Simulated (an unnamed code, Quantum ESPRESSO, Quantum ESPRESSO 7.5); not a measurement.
# Screening and band shifts of F-GaN-H chair, 1 layer

Wanted: polarisability and gap of F-GaN-H chair, 1 layer against a perpendicular field.

Calculated with Quantum ESPRESSO 7.5; plane-wave DFT, RPBE, GBRV ultrasoft pseudopotentials made under PBE (geometry and cross-check by the unnamed code with PAW datasets; geometry under PBE).

**1. The starting structure**

The cell holds 4 atoms: 1 H, 1 N, 1 Ga and 1 F. Cell: a = 3.184 Å, b = 3.184 Å, c = 20.453 Å, α = 90.0°, β = 90.0°, γ = 120.0°. Vacuum lies along c.

This sheet is a model structure: its symmetry is held, and its stability is not tested here.

**2. Relaxation with the unnamed code**

A relaxation in the unnamed code fixes the structure of this slab for the runs on it.

File input.yaml:

```yaml
crystal:
  lattice:
    - [3.1845, 0.0, 0.0]
    - [-1.59225, 2.7578578984, 0.0]
    - [0.0, 0.0, 20.4533333333]
  atoms:
    - { symbol: H, position: [0.6666666667, 0.3333333333, 0.4155801825] }
    - { symbol: "N", position: [0.6666666667, 0.3333333333, 0.4654498044] }
    - { symbol: Ga, position: [0.3333333333, 0.6666666667, 0.4969035202] }
    - { symbol: F, position: [0.3333333333, 0.6666666667, 0.5844198175] }
kpoints:
  mp_grid: { grid: [12, 12, 1] }
hamiltonian:
  xc: pbe
scf:
  occupations: { method: fermi_dirac, width: 0.05 }
  convergence: { dr2_threshold: 1.0e-08 }
efield:
  axis: 3
  dipole_correction: true
  ramp_position: 0.97
  ramp_width: 0.04
relax:
  f_tol: 0.01
  cell: { fix: [c, alpha, beta] }
output:
  write_potential: true
  write_density: true
  volumetric_format: npy
```

Run with:

```console
$ dft run input.yaml --threads 4 --pin off --max-ram 8192MiB --backend cpu --events-out ev --progress --plain --runs-dir out
```

Numbers of over 12 decimals in the logs are rounded to 6 here.

Output:

```text
Warning: relax.cell: scf.convergence.dr2_threshold = 1e-8 eV is looser than the 4e-10 eV advised for a relaxation that steers and ends on the stress (1e-10 eV for each atom of the cell: 4). What an SCF threshold leaves in a stress goes as its square root, and in the free energy as the threshold itself, and one threshold admits the most on a small cell: [figures from the program's tests cut] Set scf.convergence.dr2_threshold to 4e-10 eV or tighter. The threshold is an SCF's pass mark: one that does not reach it within its budget of iterations ends unconverged, or closes short of it on a stop that the run arms, and scf.convergence.dr2_threshold's page says what that costs each kind of run
Engine: dft, aarch64-unknown-linux-gnu
Pseudopotentials: kind: paw
Pseudopotential: H, paw, valence charge 1, recommended cutoff 420 eV (normal), H.paw
Pseudopotential: N, paw, valence charge 5, recommended cutoff 420 eV (normal), N.paw
Pseudopotential: Ga, paw, valence charge 13, recommended cutoff 420 eV (normal), Ga.paw
Pseudopotential: F, paw, valence charge 7, recommended cutoff 420 eV (normal), F.paw
Functional definition: PBE
  parameter kappa = 0.804
  parameter beta = 0.066725
  exchange = pbe_x(kappa = kappa, mu = beta*pi^2/3)
  correlation = pbe_c(beta = beta)
Crystal: 4 atoms, lattice volume = 179.629 Å³
Basis set: ecut = 420 eV, 3525 PW (Γ), exchange–correlation on 48×48×288 points (8 copies of the dense FFT grid, shifted against one another)
Bands: 17, of which v1, the nominal top of the filled ones, is band 13 counted from 1 (12 counted from 0)
Symmetry: 6 space group operations
Space group: P3m1 (ITA 156), of the structure as read, at distance tolerance 5.6e-5 Å
k-points: 19 of 144 (time reversal used)
Non-local potential: H, projectors of the file, l = 0: 2, l = 1: 1
Non-local potential: N, projectors of the file, l = 0: 2, l = 1: 2, l = 2: 1
Non-local potential: Ga, projectors of the file, l = 0: 2, l = 1: 2, l = 2: 3, l = 3: 1
Non-local potential: F, projectors of the file, l = 0: 2, l = 1: 2, l = 2: 1
PAW form: soft (Blöchl's): semilocal exchange-correlation on the pseudo side does not see the compensation charge
PAW one-centre angular grid: H, 110 points (default); XC on 64 Gauss nodes
PAW one-centre angular grid: N, 110 points (default); XC on 64 Gauss nodes
PAW one-centre angular grid: Ga, 590 points (default); XC on 64 Gauss nodes
PAW one-centre angular grid: F, 110 points (default); XC on 64 Gauss nodes
Initial density: superposition of atomic densities (neutral atoms: chi_scale 0, normalization atom), corrected by the library's trained network
Initial wavefunctions: pseudopotential atomic-orbital guess
Functional: x = pbe(κ = 0.804, μ = 0.219515), c = pbe(β = 0.066725)
SCF iter   1: F=—  HF=-4992.316521 eV  |F-HF|=—  |Δ(HF+E_count)|=         —  Δρ=1.57e-3  dr2=6.67e-3  ethr=1.77e-3  p=-0.358 e·Å  D=-3.60e-1 V/Å  ΔV_dip=7.37 eV  dr2_dipole=1.69e-3  V_vac-E_F(+/−)=9.92/2.54 eV  ⟨swp⟩=7.1  Hψ=1990  notcnv=0
efield: sawtooth ramp at fractional position 0.9700 (set: `efield.ramp_position`, or a place that a band, a saddle search or an elastic batch's reference lends), width 0.0400; the density the first Hamiltonian is built on has a dipole p = -0.358 e·Å; the dipole correction subtracts the counter field D = -3.60e-1 V/Å, which shifts the + side's vacuum level by +7.37 eV against the − side's; the planar-averaged density in the ramp window peaks in size at 1.4e-5 e/Å³
preconditioner: auto → none  [insulator: Δε(μ)=1.817 eV  Ē_g=15.058 eV  σ=0.050 eV  W_gap=1.00  n_scr=12 (ndim 8)  ℏωp=14.1 eV  f_vac=0.731  D(μ)=0.00/eV (n_scr^D=0)  ε∞_Penn≈1.9]
SCF iter   2: F=—  HF=-4992.319262 eV  |F-HF|=—  |Δ(HF+E_count)|=   2.74e-3  Δρ=1.28e-3  dr2=4.41e-3  ethr=2.56e-5  p=-0.387 e·Å  D=-3.90e-1 V/Å  ΔV_dip=7.97 eV  dr2_dipole=1.21e-4  V_vac-E_F(+/−)=10.11/2.15 eV  ⟨swp⟩=2.3  Hψ=745  notcnv=0
SCF iter   3: F=—  HF=-4992.319802 eV  |F-HF|=—  |Δ(HF+E_count)|=   5.40e-4  Δρ=1.19e-3  dr2=3.35e-3  ethr=1.70e-5  p=-0.380 e·Å  D=-3.82e-1 V/Å  ΔV_dip=7.82 eV  dr2_dipole=7.18e-4  V_vac-E_F(+/−)=10.03/2.21 eV  ⟨swp⟩=3.0  Hψ=703  notcnv=0
SCF iter   4: F=—  HF=-4992.319126 eV  |F-HF|=—  |Δ(HF+E_count)|=   6.76e-4  Δρ=2.40e-4  dr2=9.01e-5  ethr=1.29e-5  p=-0.392 e·Å  D=-3.94e-1 V/Å  ΔV_dip=8.07 eV  dr2_dipole=7.59e-7  V_vac-E_F(+/−)=10.12/2.05 eV  ⟨swp⟩=2.0  Hψ=463  notcnv=0
SCF iter   5: F=—  HF=-4992.319175 eV  |F-HF|=—  |Δ(HF+E_count)|=   4.84e-5  Δρ=6.93e-5  dr2=8.09e-6  ethr=3.47e-7  p=-0.393 e·Å  D=-3.96e-1 V/Å  ΔV_dip=8.09 eV  dr2_dipole=1.64e-7  V_vac-E_F(+/−)=10.12/2.03 eV  ⟨swp⟩=2.4  Hψ=711  notcnv=0
SCF iter   6: F=—  HF=-4992.319182 eV  |F-HF|=—  |Δ(HF+E_count)|=   6.98e-6  Δρ=2.80e-5  dr2=1.26e-6  ethr=3.11e-8  p=-0.393 e·Å  D=-3.96e-1 V/Å  ΔV_dip=8.10 eV  dr2_dipole=2.17e-8  V_vac-E_F(+/−)=10.12/2.03 eV  ⟨swp⟩=2.6  Hψ=621  notcnv=0
SCF iter   7: F=—  HF=-4992.319184 eV  |F-HF|=—  |Δ(HF+E_count)|=   2.18e-6  Δρ=9.33e-6  dr2=1.41e-7  ethr=4.85e-9  p=-0.393 e·Å  D=-3.96e-1 V/Å  ΔV_dip=8.10 eV  dr2_dipole=9.76e-9  V_vac-E_F(+/−)=10.13/2.03 eV  ⟨swp⟩=2.9  Hψ=638  notcnv=0
SCF iter   8: F=-4992.319184 eV  HF=-4992.319184 eV  |F-HF|=1.05e-8  |Δ(HF+E_count)|=   2.04e-7  Δρ=3.42e-6  dr2=9.70e-9  ethr=3.85e-11  p=-0.393 e·Å  D=-3.96e-1 V/Å  ΔV_dip=8.10 eV  dr2_dipole=1.26e-13  V_vac-E_F(+/−)=10.12/2.03 eV  ⟨swp⟩=8.2  Hψ=2540  notcnv=0
SCF 1 converged in 8 iterations: F = -4992.319184 eV  dr2 = 9.70e-9
  greatest PAW one-centre occupation: 0.996 electrons in one spin orbital (limit 2), on the Ga atom at site 2 (counted from 0), in its partial waves of l = 2
relax step   1: F+E_penalty+E_count = -4992.31918407 eV  Δ(F+E_penalty+E_count) = +0.000e0 eV  max|allowed force component| = 2.117e0 eV/Å  Δτ_max = 0.0000 Å  P = +0.669 GPa  Ω = 179.629 Å³  fix = [c, alpha, beta]  reactions: c -1.595 GPa  (8 SCF iters, accepted)
Crystal: 4 atoms, lattice volume = 183.875 Å³
Basis set: ecut = 420 eV, 3669 PW (Γ), exchange–correlation on 48×48×288 points (8 copies of the dense FFT grid, shifted against one another)
Initial density: handed on by an earlier stage of this run
Initial wavefunctions: those handed on with the density
iter 1 solved again at ethr=6.38e-5 eV; its pass at ethr=3.10e-3 eV (dr2=1.66e-2 eV) is discarded
SCF iter   1: F=—  HF=-4992.396105 eV  |F-HF|=—  |Δ(HF+E_count)|=         —  Δρ=2.95e-3  dr2=1.66e-2  ethr=6.38e-5  p=-0.402 e·Å  D=-3.96e-1 V/Å  ΔV_dip=8.10 eV  dr2_dipole=2.07e-3  V_vac-E_F(+/−)=10.16/2.06 eV  ⟨swp⟩=1.6  Hψ=2274  notcnv=0
[...]
relax step   4: F+E_penalty+E_count = -4992.40721525 eV  Δ(F+E_penalty+E_count) = -3.073e-5 eV  max|allowed force component| = 8.205e-3 eV/Å  Δτ_max = 0.0039 Å  P = -0.011 GPa  Ω = 187.878 Å³  energy of the carried Pulay correction = -7.660e-3 eV  fix = [c, alpha, beta]  reactions: c -0.043 GPa  (6 SCF iters, accepted)
[...]
relax step   5: F+E_penalty+E_count = -4992.41816260 eV  Δ(F+E_penalty+E_count) = -1.095e-2 eV  max|allowed force component| = 8.462e-3 eV/Å  Δτ_max = 0.0000 Å  P = +0.078 GPa  Ω = 187.878 Å³  fix = [c, alpha, beta]  reactions: c -0.020 GPa  stress off target by 1.28e-1 GPa on what of the cell is left free  SCF on the basis re-selected at this cell (its energy is not comparable with the rows above)  (6 SCF iters)
[...]
relax step   6: F+E_penalty+E_count = -4992.41771040 eV  Δ(F+E_penalty+E_count) = +4.522e-4 eV  max|allowed force component| = 7.236e-3 eV/Å  Δτ_max = 0.0016 Å  P = +0.010 GPa  Ω = 188.711 Å³  energy of the carried Pulay correction = -8.223e-4 eV  fix = [c, alpha, beta]  reactions: c +0.005 GPa  (6 SCF iters, accepted)
iter 1 solved again at ethr=1.79e-7 eV; its pass at ethr=3.10e-3 eV (dr2=4.67e-5 eV) is discarded
SCF iter   1: F=—  HF=-4992.417046 eV  |F-HF|=—  |Δ(HF+E_count)|=         —  Δρ=8.84e-5  dr2=4.26e-7  ethr=1.79e-7  p=-0.369 e·Å  D=-3.54e-1 V/Å  ΔV_dip=7.24 eV  dr2_dipole=1.53e-9  V_vac-E_F(+/−)=9.77/2.53 eV  ⟨swp⟩=4.1  Hψ=3006  notcnv=0
efield: sawtooth ramp at fractional position 0.9700 (set: `efield.ramp_position`, or a place that a band, a saddle search or an elastic batch's reference lends), width 0.0400; the density the first Hamiltonian is built on has a dipole p = -0.369 e·Å; the dipole correction subtracts the counter field D = -3.54e-1 V/Å, which shifts the + side's vacuum level by +7.24 eV against the − side's; the planar-averaged density in the ramp window peaks in size at 7.2e-6 e/Å³
preconditioner: auto → none  [insulator: Δε(μ)=2.323 eV  Ē_g=14.883 eV  σ=0.050 eV  W_gap=1.00  n_scr=12 (ndim 8)  ℏωp=13.8 eV  f_vac=0.735  D(μ)=0.00/eV (n_scr^D=0)  ε∞_Penn≈1.9]
SCF iter   2: F=—  HF=-4992.418026 eV  |F-HF|=—  |Δ(HF+E_count)|=   9.80e-4  Δρ=4.40e-5  dr2=1.23e-7  ethr=1.64e-9  p=-0.369 e·Å  D=-3.54e-1 V/Å  ΔV_dip=7.24 eV  dr2_dipole=3.16e-10  V_vac-E_F(+/−)=9.77/2.53 eV  ⟨swp⟩=2.9  Hψ=658  notcnv=0
SCF iter   3: F=—  HF=-4992.418529 eV  |F-HF|=—  |Δ(HF+E_count)|=   5.04e-4  Δρ=1.13e-5  dr2=7.12e-8  ethr=4.73e-10  p=-0.369 e·Å  D=-3.54e-1 V/Å  ΔV_dip=7.24 eV  dr2_dipole=4.44e-12  V_vac-E_F(+/−)=9.77/2.53 eV  ⟨swp⟩=3.0  Hψ=674  notcnv=0
iter 4 met the thresholds in force, and the SCF goes on: an eigenvalue changes by 13.41 meV, over its tolerance of 3.16 meV (output.eigenvalues, Limitations)
SCF iter   4: F=-4992.418591 eV  HF=-4992.418588 eV  |F-HF|=2.37e-6  |Δ(HF+E_count)|=   5.90e-5  Δρ=1.81e-6  dr2=5.55e-9  ethr=3.85e-11  p=-0.369 e·Å  D=-3.54e-1 V/Å  ΔV_dip=7.24 eV  dr2_dipole=6.68e-10  V_vac-E_F(+/−)=9.77/2.53 eV  ⟨swp⟩=10.9  Hψ=2879  notcnv=0
SCF iter   5: F=-4992.418591 eV  HF=-4992.418590 eV  |F-HF|=8.90e-7  |Δ(HF+E_count)|=   1.48e-6  Δρ=5.95e-7  dr2=5.50e-10  ethr=2.14e-11  p=-0.369 e·Å  D=-3.54e-1 V/Å  ΔV_dip=7.24 eV  dr2_dipole=4.65e-11  V_vac-E_F(+/−)=9.77/2.53 eV  ⟨swp⟩=8.3  Hψ=2389  notcnv=0
SCF 7 converged in 5 iterations: F = -4992.418591 eV  dr2 = 5.50e-10
relax step   7: F+E_penalty+E_count = -4992.41859076 eV  Δ(F+E_penalty+E_count) = -8.804e-4 eV  max|allowed force component| = 7.124e-3 eV/Å  Δτ_max = 0.0000 Å  P = +0.013 GPa  Ω = 188.711 Å³  fix = [c, alpha, beta]  reactions: c +0.004 GPa  stress off target by 1.78e-2 GPa on what of the cell is left free  SCF on the basis re-selected at this cell (its energy is not comparable with the rows above)  (5 SCF iters)
basis re-selected at this cell: Δ(F+E_penalty+E_count) = -8.804e-4 eV, ΔP = +0.003 GPa vs the last step (what re-selecting the basis moved, of the pressure what is left beyond the Pulay correction that the steps carried, after the strain that the cell walked since its last selection, with what the two solves' SCF thresholds leave and, on support functions, any second-order correction that the steps lacked; it is no m [...]
WARN: The output density's exchange-correlation potential varies sharply where the density is thin. Do not read a vacuum level from v_tot or v_xc, or from such a field of the output density. On a cell that repeats whose density bears no net charge and no dipole along the vacuum's axis use v_es (v_loc + v_h of the components); under efield.dipole_correction with no amplitude use v_es + v_field, which holds any externa [...]
SCF converged after 5 iterations
an eigenvalue changed by more than its tolerance at an iteration that met the thresholds in force, so the SCF went on 1 time: the last check found none over its tolerance
Free energy (F): -4992.418591 eV
Harris-Foulkes:  -4992.418590 eV  (|F-HF|=8.90e-7)
Internal energy: -4992.418591 eV  (E = F + TS)
E sigma→0 (E₀):  -4992.418591 eV
Fermi energy:    -3.542891 eV
Dipole field:    D = -0.353822 V/Å  (p = -0.368995 e·Å, saw-weighted, corrected)
Work function:   Φ+ = 9.7658 eV   Φ− = 2.5290 eV
Levels:          The Fermi level and band energies are counted from a zero that moves with the ramp; work functions are not
--- Per-component energies (eV) ---
  E_band       = -347.757185
  E_kinetic    = 464.939139
  E_local      = -18226.570849  (includes V_loc(G=0)·N_el)
  E_nonlocal   = 550.712725
  E_hartree    = 8805.606050
  E_xc         = -215.678237
  E_vxc        = -245.415196  (∫ρ·V_xc dr)
  E_paw        = -2322.945862  (= ΣΔE_a)
  E_vpaw       = -506.830734  (= ΣTr[D̂ρ^β])
  E_aug_tail   = 0.000767  (compensation charges beyond the density's cutoff)
  E_efield     = 0.065279  (sawtooth field / dipole correction)
  E_vefield    = 4.193928  (∫n·V_field dr)
  E_ewald      = 5951.452398
  E_smearing   = -0.000000  (= −TS)
  E_closure    = 0.000000  (closes the sum)
  Σ components = -4992.418591   (vs F -4992.418591, Δ=0.00e0)
--- Forces (eV/Å), atoms counted from 1 ---
  atom   1  H      0.00000000    -0.00000000    -0.00712922
  atom   2  N      0.00000000     0.00000000     0.00509084
  atom   3  Ga     0.00000000    -0.00000000     0.00386208
  atom   4  F      0.00000000    -0.00000000    -0.00184411
  max |Σ_I F_I| component: 2.04e-5 eV/Å
--- Stress (GPa, compression-positive) ---
        0.017784       0.000000       0.000000
        0.000000       0.017784      -0.000000
        0.000000      -0.000000       0.004046
  P = ⅓ Tr σ = 0.0132 GPa (0.132 kbar)
--- Band table (eV; the first three rows and the last of 19) ---
  k-point 0: bands = [... 9 lower, -5.4358, -5.4358, -4.7730, -4.7730, -2.4432, -0.8984, -0.0142, 1.5851]
  k-point 1: bands = [... 9 lower, -5.7593, -5.5210, -4.9311, -4.7872, -2.1612, -0.6867, 0.1488, 1.7058]
  k-point 2: bands = [... 9 lower, -6.2891, -5.7466, -5.1654, -4.8244, -1.6182, -0.1553, 0.6095, 2.0390]
  k-point 18: bands = [... 9 lower, -8.4036, -6.4882, -5.4964, -5.4353, 2.8694, 3.1443, 3.1713, 3.1818]
--- Relaxed structure (5 steps of the walk, 5 accepted, 2 SCFs on fresh bases) ---
  F+E_penalty+E_count = -4992.41859076 eV   max|allowed force component| = 7.124e-3 eV/Å   (the final SCF, on the basis selected at the relaxed cell)
  cell:  # Å, volume = 188.7112 Å³
    - [3.264010, 2.942463233439258e-18, 0]
    - [-1.632005, 2.826716, 0]
    - [0, 0, 20.4533333333]
  atoms:
    - { symbol: H, position: [0.666667, 0.333333, 0.415489] }
    - { symbol: N, position: [0.666667, 0.333333, 0.465659] }
    - { symbol: Ga, position: [0.333333, 0.666667, 0.498210] }
    - { symbol: F, position: [0.333333, 0.666667, 0.582995] }
```

Run time: 26 s. Hardware: 4 threads of Arm Neoverse N1, shared host; peak memory 0.47 GiB.

Step by step:

```tsv
step	energy less that of the first step (eV)	largest force component (eV/Å)	pressure (GPa)	volume (Å³)
1	0.0000	2.1169	0.67	179.63
2	-0.0717	0.9702	0.27	183.87
3	-0.0880	0.1114	0.10	187.57
4	-0.0880	0.0082	-0.01	187.88
5*	-0.0990	0.0085	0.08	187.88
6	-0.0985	0.0072	0.01	188.71
7*	-0.0994	0.0071	0.01	188.71
```

Relaxation steps marked * repeat the geometry before them on a plane-wave basis chosen anew for their cell, so energy and pressure can jump there.

```tsv
cell as run	before	after	change
a (Å)	3.184	3.264	+2.5 %
b (Å)	3.184	3.264	+2.5 %
```

The atoms that moved most (Å, along periodic axes as changes of fractional coordinates times the final cell, across vacuum about the mean position):

```tsv
atom	dx	dy	dz	length
F4	0.000	0.000	-0.029	0.029
Ga3	0.000	0.000	0.027	0.027
```

This step gave:

* free energy: -4992.4186 eV
* Fermi energy: -3.543 eV
* gap by band count: 2.330 eV
* symmetry operations: 6
* dipole along the normal: -0.3690 e·Å
* vacuum level at the upper face over a Fermi level inside the gap: 9.766 eV
* vacuum level at the lower face over a Fermi level inside the gap: 2.529 eV

(Part 1 of 6 ends here.)

[Logs are printed without paths, hosts, clocks, repeated set-up lines and the standing remarks that a program may print on its own settings, such as how far it seeks lower states.]

[Hosts, paths, dates, database ids (printed as entryN), source tags and the programs' standing remarks are cut or masked in the printed files.]

[Maps of the electrostatic potential energy from the unnamed code leave out the sawtooth potential of an applied field or a dipole correction, so their vacuum need not be flat; planar profiles and work functions include it.]
